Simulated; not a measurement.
**Simulated STM of Ni(111)-(√3×√3)R30°-Sn surface alloy**

Aim: Tersoff-Hamann images and vacuum spectra of Ni(111)-(√3×√3)R30°-Sn surface alloy.

Main program and level: unnamed code; plane-wave DFT, LDA, built-in PAW, in the first sound run; inputs show where later runs differ.

This is a report of a sequence of runs, with most program output left out.

## 1. Starting point

The cell holds 12 atoms: 11 Ni and 1 Sn. Its edges and angles: a = 4.311 Å, b = 4.311 Å, c = 23.637 Å, α = 90.0°, β = 90.0°, γ = 60.0°. Vacuum lies along c.

## 2. Relaxation

The structure is relaxed first, because levels and dipoles at a surface follow the positions of the outer atoms.

Input file input.yaml:

```yaml
crystal:
  lattice:
    - [4.3111019473, 0.0, 0.0]
    - [2.1555509736, 3.7335238047, 0.0]
    - [0.0, 0.0, 23.6368188426]
  atoms:
    - { symbol: Ni, position: [0.0, 0.0, 0.359608459], spin: 0.7 }
    - { symbol: Ni, position: [0.33333333, 0.33333333, 0.359608459], spin: 0.7 }
    - { symbol: Ni, position: [0.66666667, 0.66666667, 0.359608459], spin: 0.7 }
    - { symbol: Ni, position: [0.0, 0.66666667, 0.4455875817], spin: 0.7 }
    - { symbol: Ni, position: [0.33333333, 0.0, 0.4455875817], spin: 0.7 }
    - { symbol: Ni, position: [0.66666667, 0.33333333, 0.4455875817], spin: 0.7 }
    - { symbol: Ni, position: [0.0, 0.33333333, 0.5315667044], spin: 0.7 }
    - { symbol: Ni, position: [0.33333333, 0.66666667, 0.5315667044], spin: 0.7 }
    - { symbol: Ni, position: [0.66666667, 0.0, 0.5315667044], spin: 0.7 }
    - { symbol: Ni, position: [0.0, 0.0, 0.6175458271], spin: 0.7 }
    - { symbol: Ni, position: [0.33333333, 0.33333333, 0.6175458271], spin: 0.7 }
    - { symbol: Sn, position: [0.66666667, 0.66666667, 0.640391541] }
magnetization:
  spin_polarized: true
kpoints:
  mp_grid: { grid: [8, 8, 1] }
hamiltonian:
  xc: lda
scf:
  occupations: { method: fermi_dirac, width: 0.1 }
  convergence: { dr2_threshold: 1.0e-08 }
efield:
  axis: 3
  dipole_correction: true
  ramp_position: 0.97
  ramp_width: 0.06
relax:
  f_tol: 0.015
  max_steps: 90
  constraints: [{ sites: [0, 1, 2, 3, 4, 5] }]
output:
  write_potential: true
  write_density: true
  volumetric_format: npy
```

Run with:

```
$ dft run input.yaml --threads 4 --pin off --max-ram 12288MiB --backend cpu --events-out ev --progress --plain --runs-dir out
```

Wall time 3.4 min (4 threads of Intel Xeon Platinum 8259CL at 2.50GHz (Skylake/Cascade Lake), shared host); peak memory 1.7 GiB.

The steps of the relaxation:

| step | energy less that of the first step (eV) | largest force component (eV/Å) |
| --- | --- | --- |
| 1 | 0.0000 | 0.6436 |
| 2 | -0.1721 | 0.2975 |
| 3 | -0.2232 | 0.0910 |
| 4 | -0.2241 | 0.0043 |

Forces are held to the 6 operations that the run works with; a distortion that breaks them can't arise in this run.

The atoms that moved most (Å):

| atom | dx | dy | dz | length |
| --- | --- | --- | --- | --- |
| Sn12 | 0.000 | 0.000 | -0.302 | 0.302 |
| Ni11 | 0.000 | 0.000 | -0.199 | 0.199 |
| Ni10 | 0.000 | 0.000 | -0.199 | 0.199 |
| Ni8 | 0.003 | 0.000 | -0.100 | 0.100 |
| Ni9 | -0.001 | -0.002 | -0.100 | 0.100 |
| Ni7 | -0.001 | 0.002 | -0.100 | 0.100 |

Numbers from this step:

| Property | Result |
| --- | --- |
| energy at zero smearing | -69383.3505 eV |
| total moment | 5.249 μB |
| work function, upper face | 4.735 eV |
| work function, lower face | 5.449 eV |
| dipole along the normal | 0.06351 e·Å |
| step between the vacuum levels | -0.7140 eV |

Site moment by atom:

| atom | site moment (μB) |
| --- | --- |
| Ni1 | 0.669 |
| Ni2 | 0.669 |
| Ni3 | 0.696 |
| Ni4 | 0.646 |
| Ni5 | 0.646 |
| Ni6 | 0.646 |
| Ni7 | 0.447 |
| Ni8 | 0.447 |
| Ni9 | 0.447 |
| Ni10 | 0.098 |
| Ni11 | 0.098 |
| Sn12 | -0.006 |

The relaxation took 4 steps and lowered the energy by 0.22 eV; the largest force on the free atoms ends at 0.0043 eV/Å.

The work function of the upper face is 4.74 eV.

## 3. Images and spectra

This step: plane-wave DFT, LDA, built-in PAW; Tersoff-Hamann images.

In the Tersoff-Hamann model the current follows the density of the states between the Fermi level and the bias, at the tip's place. That density is a faint tail, so the mesh is dense, empty bands are added and converged tightly, and narrow windows give the spectrum.

Input file input.yaml:

```yaml
crystal:
  lattice:
    - [4.3111019473, 0.0, 0.0]
    - [2.1555509736, 3.7335238047, 0.0]
    - [0.0, 0.0, 23.6368188426]
  atoms:
    - { symbol: Ni, position: [0.0, 0.0, 0.359608459], spin: 0.7 }
    - { symbol: Ni, position: [0.3333333333, 0.3333333333, 0.359608459], spin: 0.7 }
    - { symbol: Ni, position: [0.6666666667, 0.6666666667, 0.359608459], spin: 0.7 }
    - { symbol: Ni, position: [1.7e-09, 0.6666666667, 0.4455875817], spin: 0.7 }
    - { symbol: Ni, position: [0.3333333317, 1.7e-09, 0.4455875817], spin: 0.7 }
    - { symbol: Ni, position: [0.6666666667, 0.3333333317, 0.4455875817], spin: 0.7 }
    - { symbol: Ni, position: [-0.0006517505, 0.3339850838, 0.5273201261], spin: 0.7 }
    - { symbol: Ni, position: [0.3339850838, 0.6666666667, 0.5273201261], spin: 0.7 }
    - { symbol: Ni, position: [0.6666666667, -0.0006517505, 0.5273201261], spin: 0.7 }
    - { symbol: Ni, position: [0.0, 0.0, 0.6091304965], spin: 0.7 }
    - { symbol: Ni, position: [0.3333333333, 0.3333333333, 0.6091304965], spin: 0.7 }
    - { symbol: Sn, position: [0.6666666667, 0.6666666667, 0.6276089974] }
magnetization:
  spin_polarized: true
kpoints:
  mp_grid: { grid: [18, 18, 1] }
hamiltonian:
  xc: lda
scf:
  occupations: { method: fermi_dirac, width: 0.05 }
  convergence: { dr2_threshold: 1.0e-09 }
  n_extra_bands: 25
efield:
  axis: 3
  dipole_correction: true
  ramp_position: 0.97
  ramp_width: 0.06
output:
  band_densities:
    - { e_range: [-0.3, 0] }
    - { e_range: [-1.0, 0] }
    - { e_range: [-2.0, 0] }
    - { e_range: [0, 0.3] }
    - { e_range: [0, 1.0] }
    - { e_range: [0, 2.0] }
    - { e_range: [-2.0, -1.8] }
    - { e_range: [-1.8, -1.6] }
    - { e_range: [-1.6, -1.4] }
    - { e_range: [-1.4, -1.2] }
    - { e_range: [-1.2, -1.0] }
    - { e_range: [-1.0, -0.8] }
    - { e_range: [-0.8, -0.6] }
    - { e_range: [-0.6, -0.4] }
    - { e_range: [-0.4, -0.2] }
    - { e_range: [-0.2, 0.0] }
    - { e_range: [0.0, 0.2] }
    - { e_range: [0.2, 0.4] }
    - { e_range: [0.4, 0.6] }
    - { e_range: [0.6, 0.8] }
    - { e_range: [0.8, 1.0] }
    - { e_range: [1.0, 1.2] }
    - { e_range: [1.2, 1.4] }
    - { e_range: [1.4, 1.6] }
    - { e_range: [1.6, 1.8] }
    - { e_range: [1.8, 2.0] }
  band_residual_tolerance: 0.0001
  dos: { projected: true, e_range: [-5, 4] }
  write_potential: true
  write_density: true
  volumetric_format: npy
```

Wall time 5.3 min (4 threads); peak memory 4.1 GiB.

Numbers from this step:

```yaml
energy_at_zero_smearing: -69383.3437 eV
total_moment: 5.435 μB
work_function_upper_face: 4.739 eV
work_function_lower_face: 5.443 eV
dipole_along_the_normal: 0.06254 e·Å
decay_constant_at_minus_0p3_v: 1.256 Å⁻¹
decay_constant_at_minus_1_v: 1.273 Å⁻¹
decay_constant_at_minus_2_v: 1.295 Å⁻¹
decay_constant_at_plus_0p3_v: 1.203 Å⁻¹
decay_constant_at_plus_1_v: 1.170 Å⁻¹
decay_constant_at_plus_2_v: 1.125 Å⁻¹
step_between_the_vacuum_levels: -0.7031 eV
```

Tip height over the top atom over a1 and a2. Constant current at the density 2.046e-05 e/Å^3, sample bias +0.3 V, tip polarisation 0.4 along the up spin.

Ten even steps from '_' (3.43 Å) to '@' (3.63 Å), each cell a mean:
```
__________....::::----====++++++++++++++====--::::....______
__________....::::--====++++************++++==----::....____
__________....::::--==++++**##############**++++==--::::..__
..________....::::--==++****##%%%%%%%%%%%%####**++====--::..
....________..::::--==++**####%%%%@@@@@@@@%%%%##**++++==--::
::....______....::--==++****##%%%%@@@@@@@@@@@@%%##**++++==--
--::....____....::::--==++**##%%%%@@@@@@@@@@@@@@%%##**++==--
--::....______....::----==++**##%%@@@@@@@@@@@@@@%%%%##**++==
==--::....______....::--==++++**##%%%%@@@@@@@@@@%%%%##****++
==--::....________....::--====++**##%%%%%%@@@@@@%%%%####**++
==--::::..__________....::----==++**####%%%%%%%%%%%%##****++
==--::::....____________..::::--==++++****############**++++
==--::::....______________....::----==++++************++++==
----::::....________________....::::----====++++++++++++====
--::::......____________________....::::------==========----
::::......________________________......::::::::----------::
..........____________________________..........::::::::::::
......______________________________________................
________________......................______________________
____________..........::::::::::::::........________________
____________......::::::------------::::::......____________
____________....::::------==========------::::....__________
```
Columns: a1 from 0 to 0.967; rows upwards: a2 from 0 to 0.967.

Tip height over the top atom over a1 and a2. Constant current at the density 1.580e-05 e/Å^3, sample bias -0.3 V.

Ten even steps from '0' (3.44 Å) to '9' (3.61 Å), each cell a mean:
```
000000112233445555544332110000
000000112334556666655443221100
000000112344566777776654432110
000000112345567788888766543221
100000112345567889998887654322
110000011234567889999988765432
211000011234567789999998876543
321000001123456788999999887654
322100000112345678899999887654
432110000012234567788999887655
432110000001223456677888877655
432110000000112334566777776654
332110000000011223445566666554
322110000000000112234445555443
221110000000000001122333333333
211100000000000000011122222222
111000000000000000000111111111
000000000000000000000000011111
000000000001111110000000000000
000000001111122111110000000000
000000011122222222221110000000
000000111223333433332211100000
```
Columns: a1 from 0 to 0.967; rows upwards: a2 from 0 to 0.967.

Tip height over the top atom over a1 and a2. Constant current at the density 1.620e-05 e/Å^3, sample bias -0.3 V, tip polarisation 0.4 along the up spin.

Ten even steps from '0' (3.43 Å) to '9' (3.63 Å), each cell a mean:
```
000000112334455555544332211000
000001122344556666665543321100
000000122345566777776655432210
000000122345667888888776543321
100000112345667889998887654332
210000112344567889999988765433
221000011234567889999999876543
321100001223456789999999887654
332100000123345678899999887654
432110000012334567888999887665
432110000011233456778888887665
432210000000112344566777776655
432211000000011233455666666554
332110000000001112334455555544
322110000000000011122333444433
221110000000000000111222333322
111100000000000000001111122221
110000000000000000000000111111
000000000011111111000000000000
000000011111222221111000000000
000000111222233332221110000000
000000112233344444333221100000
```
Columns: a1 from 0 to 0.967; rows upwards: a2 from 0 to 0.967.

Tip height over the top atom over a1 and a2. Constant current at the density 4.599e-05 e/Å^3, sample bias -1 V, tip polarisation 0.4 along the up spin.

Values in Å, 12 rows by 16 columns, each cell a mean:
```
3.47 3.47 3.47 3.48 3.49 3.50 3.51 3.52 3.53 3.52 3.52 3.51 3.49 3.48 3.48 3.47
3.47 3.47 3.47 3.48 3.49 3.51 3.52 3.54 3.55 3.55 3.54 3.53 3.52 3.50 3.49 3.48
3.48 3.47 3.47 3.48 3.49 3.50 3.52 3.54 3.56 3.57 3.57 3.56 3.55 3.53 3.51 3.49
3.49 3.47 3.47 3.47 3.48 3.50 3.52 3.54 3.56 3.57 3.58 3.57 3.56 3.55 3.53 3.51
3.50 3.48 3.47 3.47 3.47 3.48 3.50 3.52 3.54 3.56 3.57 3.57 3.57 3.56 3.54 3.52
3.50 3.49 3.48 3.47 3.47 3.48 3.49 3.50 3.52 3.54 3.55 3.56 3.56 3.55 3.54 3.52
3.50 3.49 3.48 3.47 3.47 3.47 3.48 3.48 3.50 3.51 3.52 3.53 3.54 3.54 3.53 3.52
3.49 3.48 3.48 3.47 3.47 3.47 3.47 3.47 3.48 3.49 3.50 3.51 3.51 3.52 3.51 3.50
3.48 3.48 3.47 3.47 3.47 3.47 3.47 3.47 3.47 3.47 3.48 3.48 3.49 3.49 3.49 3.49
3.48 3.47 3.47 3.47 3.47 3.47 3.47 3.47 3.47 3.47 3.47 3.47 3.47 3.48 3.48 3.48
3.47 3.47 3.47 3.47 3.47 3.48 3.48 3.48 3.48 3.48 3.47 3.47 3.47 3.47 3.47 3.47
3.47 3.47 3.47 3.48 3.48 3.49 3.50 3.50 3.50 3.50 3.49 3.48 3.48 3.47 3.47 3.47
```
Columns: a1 from 0 to 0.967; rows upwards: a2 from 0 to 0.967.

Density over a1 and a2. Constant height 3.5 Å over the top atom, sample bias +1 V.

Ten even steps from '_' (0.68 × 1e-4 e/Å³) to '@' (1.27 × 1e-4 e/Å³), each cell a mean:
```
____________....::::----================----::::....________
____________....::::--====++++++++++++++====----::::....____
____________....::::--==++++******##******++++==--::::....__
____________....::::--==++****####%%%%%%####**++====--::....
..__________....::::--==++**####%%%%@@%%%%%%##**++++==--::..
....__________....::--==++**####%%@@@@@@@@@@%%####**++==--::
::....________....::::--==++**##%%@@@@@@@@@@@@%%####**++==--
::::....________....::--==++**####%%@@@@@@@@@@@@%%##**++==--
--::....__________....::--==++****##%%@@@@@@@@@@%%####**++==
--::::....__________....::--==++++**##%%%%%%%%%%%%####**++==
--::::....____________....::----==++**######%%%%####****++==
--::::....______________....::::--====++**************++++==
--::::....__________________....::----====++++++++++++++====
--::::....____________________....::::----==============----
::::......________________________....::::::--------------::
::......____________________________........::::::::::::::::
......____________________________________..................
____________________________________________________........
______________________..........____________________________
________________..........................__________________
______________......::::::::::::::::::........______________
____________......::::::--------------::::::....____________
```
Columns: a1 from 0 to 0.967; rows upwards: a2 from 0 to 0.967.

Local density of states 4 A over the top atom against energy, zero at the Fermi level; values in e/(Å³ eV):

| energy (eV) | mean over the cell | over Sn (atom 12) | over Ni (atom 10) |
| --- | --- | --- | --- |
| -1.90 | 7.5e-6 | 8.6e-6 | 6.8e-6 |
| -1.70 | 7.9e-6 | 9.4e-6 | 7.0e-6 |
| -1.50 | 9.2e-6 | 9.3e-6 | 9.1e-6 |
| -1.30 | 1.5e-5 | 1.3e-5 | 1.5e-5 |
| -1.10 | 1.6e-5 | 1.3e-5 | 1.7e-5 |
| -0.90 | 8.7e-6 | 8.4e-6 | 8.9e-6 |
| -0.70 | 1.3e-5 | 1.3e-5 | 1.3e-5 |
| -0.50 | 1.4e-5 | 1.6e-5 | 1.4e-5 |
| -0.30 | 1.2e-5 | 1.5e-5 | 1.1e-5 |
| -0.10 | 1.7e-5 | 2.2e-5 | 1.4e-5 |
| 0.10 | 1.8e-5 | 2.4e-5 | 1.5e-5 |
| 0.30 | 2.5e-5 | 3.3e-5 | 2.2e-5 |
| 0.50 | 2.5e-5 | 3.4e-5 | 2.2e-5 |
| 0.70 | 3.0e-5 | 4.3e-5 | 2.4e-5 |
| 0.90 | 3.4e-5 | 4.7e-5 | 2.8e-5 |
| 1.10 | 4.9e-5 | 7.8e-5 | 3.7e-5 |
| 1.30 | 4.6e-5 | 7.9e-5 | 3.2e-5 |
| 1.50 | 6.2e-5 | 1.1e-4 | 4.1e-5 |
| 1.70 | 4.7e-5 | 8.9e-5 | 2.7e-5 |
| 1.90 | 4.4e-5 | 7.7e-5 | 2.9e-5 |

Table of spin polarisation of the vacuum states at 4 A by energy, zero at the Fermi level:

| energy (eV) | mean over the cell | over Sn (atom 12) | over Ni (atom 10) |
| --- | --- | --- | --- |
| -1.90 | 0.0344 | 0.0204 | 0.0447 |
| -1.70 | -0.474 | -0.510 | -0.456 |
| -1.50 | 0.260 | 0.231 | 0.277 |
| -1.30 | 0.325 | 0.263 | 0.349 |
| -1.10 | -0.385 | -0.415 | -0.374 |
| -0.90 | 0.0850 | 0.0390 | 0.110 |
| -0.70 | 0.122 | 0.177 | 0.0980 |
| -0.50 | -0.210 | -0.199 | -0.206 |
| -0.30 | -0.190 | -0.107 | -0.241 |
| -0.10 | 0.135 | 0.243 | 0.0585 |
| 0.10 | 0.0689 | 0.0499 | 0.0787 |
| 0.30 | 0.131 | -0.0108 | 0.224 |
| 0.50 | 0.143 | 0.176 | 0.119 |
| 0.70 | 0.00543 | 0.140 | -0.105 |
| 0.90 | -0.176 | -0.224 | -0.138 |
| 1.10 | 0.190 | 0.134 | 0.242 |
| 1.30 | -0.0436 | 0.128 | -0.233 |
| 1.50 | 0.0461 | 0.0614 | 0.0231 |
| 1.70 | -0.391 | -0.325 | -0.477 |
| 1.90 | -0.204 | -0.432 | 0.0637 |

States from -2 to 0 eV. Planar mean of the window's density against height over the top atom:

| height over the top atom (Å) | planar mean of the window's density (e/Å³) |
| --- | --- |
| 1.50 | 0.0108 |
| 1.75 | 0.00626 |
| 2.00 | 0.00354 |
| 2.25 | 0.00197 |
| 2.50 | 0.00107 |
| 2.75 | 5.8e-4 |
| 3.00 | 3.1e-4 |
| 3.25 | 1.6e-4 |
| 3.50 | 8.7e-5 |
| 3.75 | 4.6e-5 |
| 4.00 | 2.4e-5 |
| 4.25 | 1.2e-5 |
| 4.50 | 6.5e-6 |
| 4.75 | 3.4e-6 |
| 5.00 | 1.8e-6 |
| 5.25 | 9.1e-7 |
| 5.50 | 4.7e-7 |
| 5.75 | 2.5e-7 |
| 6.00 | 1.3e-7 |
| 6.25 | 6.7e-8 |
| 6.50 | 3.5e-8 |
| 6.75 | 1.8e-8 |
| 7.00 | 9.7e-9 |

Projected DOS per atom over height of the atomic layer and energy from the Fermi level. Layers: Ni3 Ni3 Ni3 Ni2Sn from below.

Values in states/eV, 22 rows by 4 columns, each cell a mean:
```
0.11 0.12 0.12 0.19
0.15 0.18 0.17 0.22
0.12 0.12 0.11 0.15
0.22 0.24 0.22 0.29
0.18 0.21 0.17 0.23
0.24 0.21 0.22 0.35
0.28 0.25 0.28 0.38
0.33 0.30 0.35 0.46
0.58 0.43 0.53 0.50
1.99 1.97 1.58 0.72
2.12 1.86 2.23 1.98
3.55 2.91 2.86 2.33
3.02 2.06 2.10 1.67
3.43 2.28 2.40 1.70
3.01 2.21 2.14 2.47
2.34 2.45 2.26 1.59
1.43 1.78 1.90 1.76
1.31 1.68 1.79 1.39
0.97 1.62 1.57 0.79
0.73 1.57 1.27 0.46
0.48 1.10 0.99 0.43
0.31 0.54 0.56 0.40
```
Columns: height of the atomic layer (Å) from 8.5 to 14.5; rows upwards: energy from the Fermi level (eV) from -4.97 to 3.92.

Site moment by atom:

| atom | site moment (μB) |
| --- | --- |
| Ni1 | 0.677 |
| Ni2 | 0.677 |
| Ni3 | 0.714 |
| Ni4 | 0.670 |
| Ni5 | 0.670 |
| Ni6 | 0.670 |
| Ni7 | 0.482 |
| Ni8 | 0.482 |
| Ni9 | 0.482 |
| Ni10 | 0.098 |
| Ni11 | 0.098 |
| Sn12 | -0.006 |

Spin density in the ca plane at fractional y = 0.667, with atoms of Ni and Sn within 0.2 Å of it.

Values in units of 1e-1 e/Å³, 6 rows by 16 columns, each cell a mean:
```
 0.0  0.1  0.1  1.7  3.0  0.0  0.0  0.0  0.0  0.0  0.0  0.0  0.0  0.0  0.0  0.0
 0.0  3.6  5.5  0.0  0.0  0.0 -0.1  0.0  0.0  0.0  0.0  0.0  0.0  0.0  0.0  0.0
 0.0  2.3  3.1 -0.1 -0.1  0.0  0.1  0.0  0.0  0.0  0.0  0.0  0.0  0.0  0.0  0.0
 0.0  0.0  0.0 -0.1 -0.1  2.5  3.7  0.0  0.0  0.0  0.0  0.0  0.0  0.0  0.0  0.0
 0.0 -0.1 -0.1  0.0  0.1  1.4  2.0  0.0  0.0  0.0  0.0  0.0  0.0  0.0  0.0  0.0
 0.0 -0.1 -0.1  2.8  6.1  0.0  0.0  0.0  0.0  0.0  0.0  0.0  0.0  0.0  0.0  0.0
```
Columns run along c (16.0 Å, from fractional 0.28 to 0.96 of the cell), rows up along a (4.3 Å). Atoms in or near the plane, at fractional coordinates: Ni at (0.36, 0.67), Ni at (0.45, 0.00), Ni at (0.53, 0.33), Sn at (0.63, 0.67).

(Continued in part 2 of 2.)

[Logs are printed without paths, hosts, clocks, repeated set-up lines and the standing remarks that a program may print on its own settings, such as how far it seeks lower states.]

[Hosts, paths, dates, database ids (printed as entryN), source tags and the programs' standing remarks are cut or masked in the printed files.]
